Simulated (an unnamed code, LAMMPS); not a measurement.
# Hybrid functionals on liquid ZrO2 at 3073 K (195 atoms), part 2 of 2

Aim: see how levels and forces of liquid ZrO2 at 3073 K (195 atoms) change from semilocal to hybrid functionals, and at what cost.

unnamed code; Kohn-Sham DFT, PBE, PAW (set soft_2), plane waves.

The cell: 130 O and 65 Zr. The starting topology of bonds comes from the classical model. The Brillouin zone is sampled at Γ only, in a cell whose shortest periodic width is 14 Å.

So far. Step 7 (Functional PBEsol): Forces differ from the reference by 83 meV/Å r.m.s., 5.4 % of their size; the pressure by -4.3 GPa and the gap by +0.0084 eV. Step 8 (Another try, on a changed input): The fault in the input: a value that the key doesn't take.

### Step 10. The reference in detail (continued)

Electrostatic potential energy in the ac plane at fractional y = 0.277, with atoms of O and Zr within 0.2 Å of it. With pseudopotentials it is smooth inside the atoms' cores, unlike the true potential.

Values in eV, 13 rows by 16 columns, each cell a mean:
```
 13  13  -4 -43 -21  10  12 -13   3   8   5 -30   6  13  14  14
 10 -10  -2   0   2 -15   5  -5   6  11   9  -1   8  11  12  10
-18   6  12  13  12   8   6  -2   6  10   3 -21  -3 -16 -14 -16
 -8   8  13  13  11   9  10  11  12  12  10   6   8  11   9  -3
-28  -4  13  10  -2  11  12  13  13  13  12   9   7  11  12   9
 -3   7  10   8   4  10   8  12  12  13   9 -18 -32   1  10   3
  1   8   6  -4   4  -5 -20  -3 -11   8  10 -12 -25   3  10   4
 10  12   9   5   8  10   7 -21 -36   1  11   9   6 -10   7   7
  7  10   7   8  10   6   3 -11   5  10   6 -14  -8 -12  -6 -10
 10   3 -32 -24   7   9   8   4  11  11   0 -39 -25   7   5   4
 12   6 -22 -15   9  11   6   6 -12   6   4 -11   6  11  12  12
 10   0   2  10  12  10   2   3 -15  -1  -5 -18   7   0 -15   9
 10  -3  -2  -9   1  10  10  -9   2  -9  -3   7   7   5  -3  10
```
Columns run along a (14.4 Å; values clipped at the 3rd and 97th percentile), rows up along c (14.4 Å). Atoms in or near the plane, at fractional coordinates: O at (0.04, 0.65), O at (0.71, 0.95), O at (0.38, 0.50), O at (0.88, 0.08), O at (0.47, 0.99), O at (0.70, 0.14), O at (0.87, 0.80), O at (0.53, 0.15), Zr at (0.17, 0.23), Zr at (0.73, 0.28), Zr at (0.22, 0.96), Zr at (0.76, 0.54).

Valence density in the ac plane at fractional y = 0.277, with atoms of O and Zr within 0.2 Å of it. It is the smooth field of the valence electrons, not physical close to the nuclei.

Ten even steps from '0' (0.0 e/Å³) to '9' (6.6 e/Å³), each cell a mean:
```
00000003555200000148620000014751000000000
00000002454100000001100000014751000000000
00024310000024310000000000000100000000000
00024310000024310011000000000110001220000
21000000000000000000000000001221015982112
31000000000000000000000000000110001331013
10000000000000000000000000000000000000000
26520000000000000000000000000000000000000
48720000012210000000000000000000000000000
01100000012210000000000000000011100000000
00000000000000011000000000000255510000000
00000000000001376200000000000255410000000
00000000110000244111331000000001000000000
00000000000000000013663100000000011100000
10000000000000000001221000000000157510001
00000000000000000122100000000000134311111
00000000000000000244100000002553100000110
00000245310000000000000000003555100000000
00000355520000000000000000001221000000000
00000022100000000000144100012210000000000
00000000000000000001499300149830000010000
00014310000000000000122100023310001585100
00037620000000000000000011000000001474100
00001101221000000036510001000000000000000
```
Columns run along a (14.4 Å), rows up along c (14.4 Å). Atoms in or near the plane, at fractional coordinates: O at (0.04, 0.65), O at (0.71, 0.95), O at (0.38, 0.50), O at (0.88, 0.08), O at (0.47, 0.99), O at (0.70, 0.14), O at (0.87, 0.80), O at (0.53, 0.15), Zr at (0.17, 0.23), Zr at (0.73, 0.28), Zr at (0.22, 0.96), Zr at (0.76, 0.54).

Mean Löwdin charges: O -0.67, Zr +1.46 e (they miss 0.47 % of the electrons, so they add up to more than the cell's charge). The largest share in the top eV of filled states is O p (91 % of the projected weight), and in the lowest eV of empty states Zr d (80 % of the projected weight).

### Step 11. Distances and neighbours

These statistics describe the geometry on which the runs were made.

Density 4.46 g/cm³, 15.31 Å³ an atom.

Pair distribution functions g(r), in bins of 0.2 Å:

```tsv
r (Å)	total	O-O	O-Zr	Zr-Zr
1.80	0.05	0.00	0.12	0.00
2.00	1.80	0.00	4.04	0.00
2.20	2.08	0.05	4.62	0.00
2.40	0.78	0.47	1.28	0.00
2.60	1.00	1.45	0.81	0.00
2.80	0.91	1.83	0.21	0.00
3.00	1.19	2.12	0.44	0.49
3.20	0.94	1.56	0.31	1.04
3.40	0.84	1.08	0.35	1.84
3.60	0.97	1.07	0.63	1.90
3.80	0.97	0.74	0.82	2.49
4.00	0.90	0.77	0.85	1.62
4.20	1.08	0.96	1.15	1.31
4.40	0.98	0.74	1.26	0.85
4.60	1.01	0.70	1.41	0.61
4.80	1.02	0.81	1.36	0.46
5.00	1.02	0.87	1.26	0.70
5.20	1.04	1.10	1.09	0.62
5.40	1.03	1.15	0.94	0.93
5.60	1.02	1.17	0.93	0.79
5.80	0.99	1.10	0.88	0.94
6.00	1.02	1.15	0.84	1.19
6.20	0.96	1.07	0.79	1.15
6.40	0.96	0.98	0.90	1.11
6.60	0.94	0.93	0.90	1.18
6.80	0.97	0.94	0.95	1.17
7.00	0.97	0.92	1.00	1.07
```

Bonds by pair of elements; cutoffs follow the first minimum of g(r), held within bounds set by covalent radii, and pairs that aren't listed don't count as bonded:

```tsv
pair A-B	cutoff (Å)	bonds	mean length (Å)	spread (Å)	shortest (Å)	B about A	A about B
O-Zr	2.82	374	2.21	0.198	1.87	2.88	5.75
```

How many atoms have how many bonded neighbours:

```tsv
element	mean	2	3	4	5	6	7
O	2.88	25	96	9	0	0	0
Zr	5.75	0	0	0	23	35	7
```

For some of the pairs, g(r) has its first main peak near 3.0 Å (O-O), 2.1 Å (O-Zr) and 3.8 Å (Zr-Zr). By these cutoffs 74 % of O atoms have 3 and 54 % of Zr atoms have 6 bonded neighbours.

The surroundings of Zr171, which has 7 bonded neighbours where the commonest count for Zr is 6, nearest first, numbered as they follow in the input and with coordinates relative to it.

```tsv
atom	x	y	z	distance (Å)	bonds	Löwdin charge (e)	Fx	Fy	Fz (eV/Å)
Zr171	0.00	0.00	0.00	0.00	7	1.50	1.12	0.03	-3.33
O95	-0.92	-1.32	1.14	1.97	3	-0.69	-0.36	-1.23	0.99
O125	0.30	1.24	1.63	2.07	3	-0.61	0.72	1.36	1.56
O93	-1.27	-1.12	-1.40	2.20	3	-0.72	0.35	-1.96	-0.23
O72	0.85	1.01	-1.86	2.28	2	-0.74	-0.23	2.14	-1.27
O33	1.23	-1.95	-0.13	2.31	3	-0.69	1.18	-0.44	-0.23
O60	2.30	0.55	0.17	2.37	4	-0.74	2.14	0.23	1.27
O110	-1.77	1.76	0.23	2.51	3	-0.66	-1.16	0.01	-1.19
```

The column of bonds counts only the pairs O-Zr within 2.82 Å; other neighbours, such as metal atoms beside each other in a compound, aren't counted, and periodic images can show an atom twice.

### Step 12. What came out

| Quantity | Value |
| --- | --- |
| free energy per atom | -1774.1102 eV/atom |
| pressure | -8.99 GPa |
| r.m.s. force component | 1.552 eV/Å |
| gap (highest filled to lowest empty level) | 0.4354 eV |
| wall time of the 5 DFT runs | 5.7 min |

What this shows: In order of size, the gap is 0.435 eV (PBE), 0.437 eV (LDA), 0.444 eV (PBEsol), 0.546 eV (r2SCAN) and 1.29 eV (HSE06). Among the changes of functional, dispersion, potentials or spin set against this reference, functional HSE06 moves the forces most, by 200 meV/Å r.m.s. (13 %). The gap changes by +0.86 eV with HSE06.

The highest filled and lowest empty levels differ by 0.435 eV (at Γ alone); a semilocal functional tends to put such gaps too low. In a disordered cell it changes from sample to sample and from frame to frame. Counting bonds as in the table, 74 % of O atoms have 3 and 54 % of Zr atoms have 6 bonded neighbours.

**Limits.** The force components of 1.6 eV/Å r.m.s. hold both thermal displacement and the mismatch between the potential that made the cell and DFT. The pressure of -9.0 GPa is that of one thermal frame, in which the classical model's bond lengths enter as well as the volume, without the kinetic term.

Calculation beside experiment:

```tsv
quantity	measured	this cell	difference	method of the measurement
nearest Zr–O distance	2.1 Å	2.11 Å	+0.5 %	X-ray diffraction, T(r)
```

The cell differs from the measured distances by up to 0.5 %. Distances of this cell are positions of the first main peak of g(r), or bond means where the peak is narrow; means over all bonds within a cutoff lie farther out for broad shells. The network comes from the model that made the cell; DFT did not move the atoms, so distances and counts test that model.

Wall times in the study that this comes from, which may hold more runs than are used here (ZrO2, 195 atoms), on shared hosts:

| program | run | level | k-mesh | cutoff | hardware | wall time |
| --- | --- | --- | --- | --- | --- | --- |
| unnamed code | SCF and DOS | PBE | 1×1×1 | 420 eV | 1 × NVIDIA H100 80GB HBM3 with 6 threads of AMD EPYC 7R13 (Zen 3) | 8.9 s |
| unnamed code | SCF and DOS | HSE06 | 1×1×1 | 420 eV | 1 × NVIDIA H100 80GB HBM3 with 6 threads of AMD EPYC 7R13 (Zen 3) | 5.2 min |
| unnamed code | SCF and DOS | r2SCAN | 1×1×1 | 500 eV | 1 × NVIDIA H100 80GB HBM3 with 6 threads of AMD EPYC 7R13 (Zen 3) | 8.5 s |
| unnamed code | SCF and DOS | LDA | 1×1×1 | 420 eV | 1 × NVIDIA H100 80GB HBM3 with 6 threads of AMD EPYC 7R13 (Zen 3) | 5.9 s |
| unnamed code | SCF and DOS | PBEsol | 1×1×1 | 420 eV | 1 × NVIDIA H100 80GB HBM3 with 6 threads of AMD EPYC 7R13 (Zen 3) | 6.7 s |

[Logs are printed without paths, hosts, clocks, repeated set-up lines and the standing remarks that a program may print on its own settings, such as how far it seeks lower states.]

[Hosts, paths, dates, database ids (printed as entryN), source tags and the programs' standing remarks are cut or masked in the printed files.]
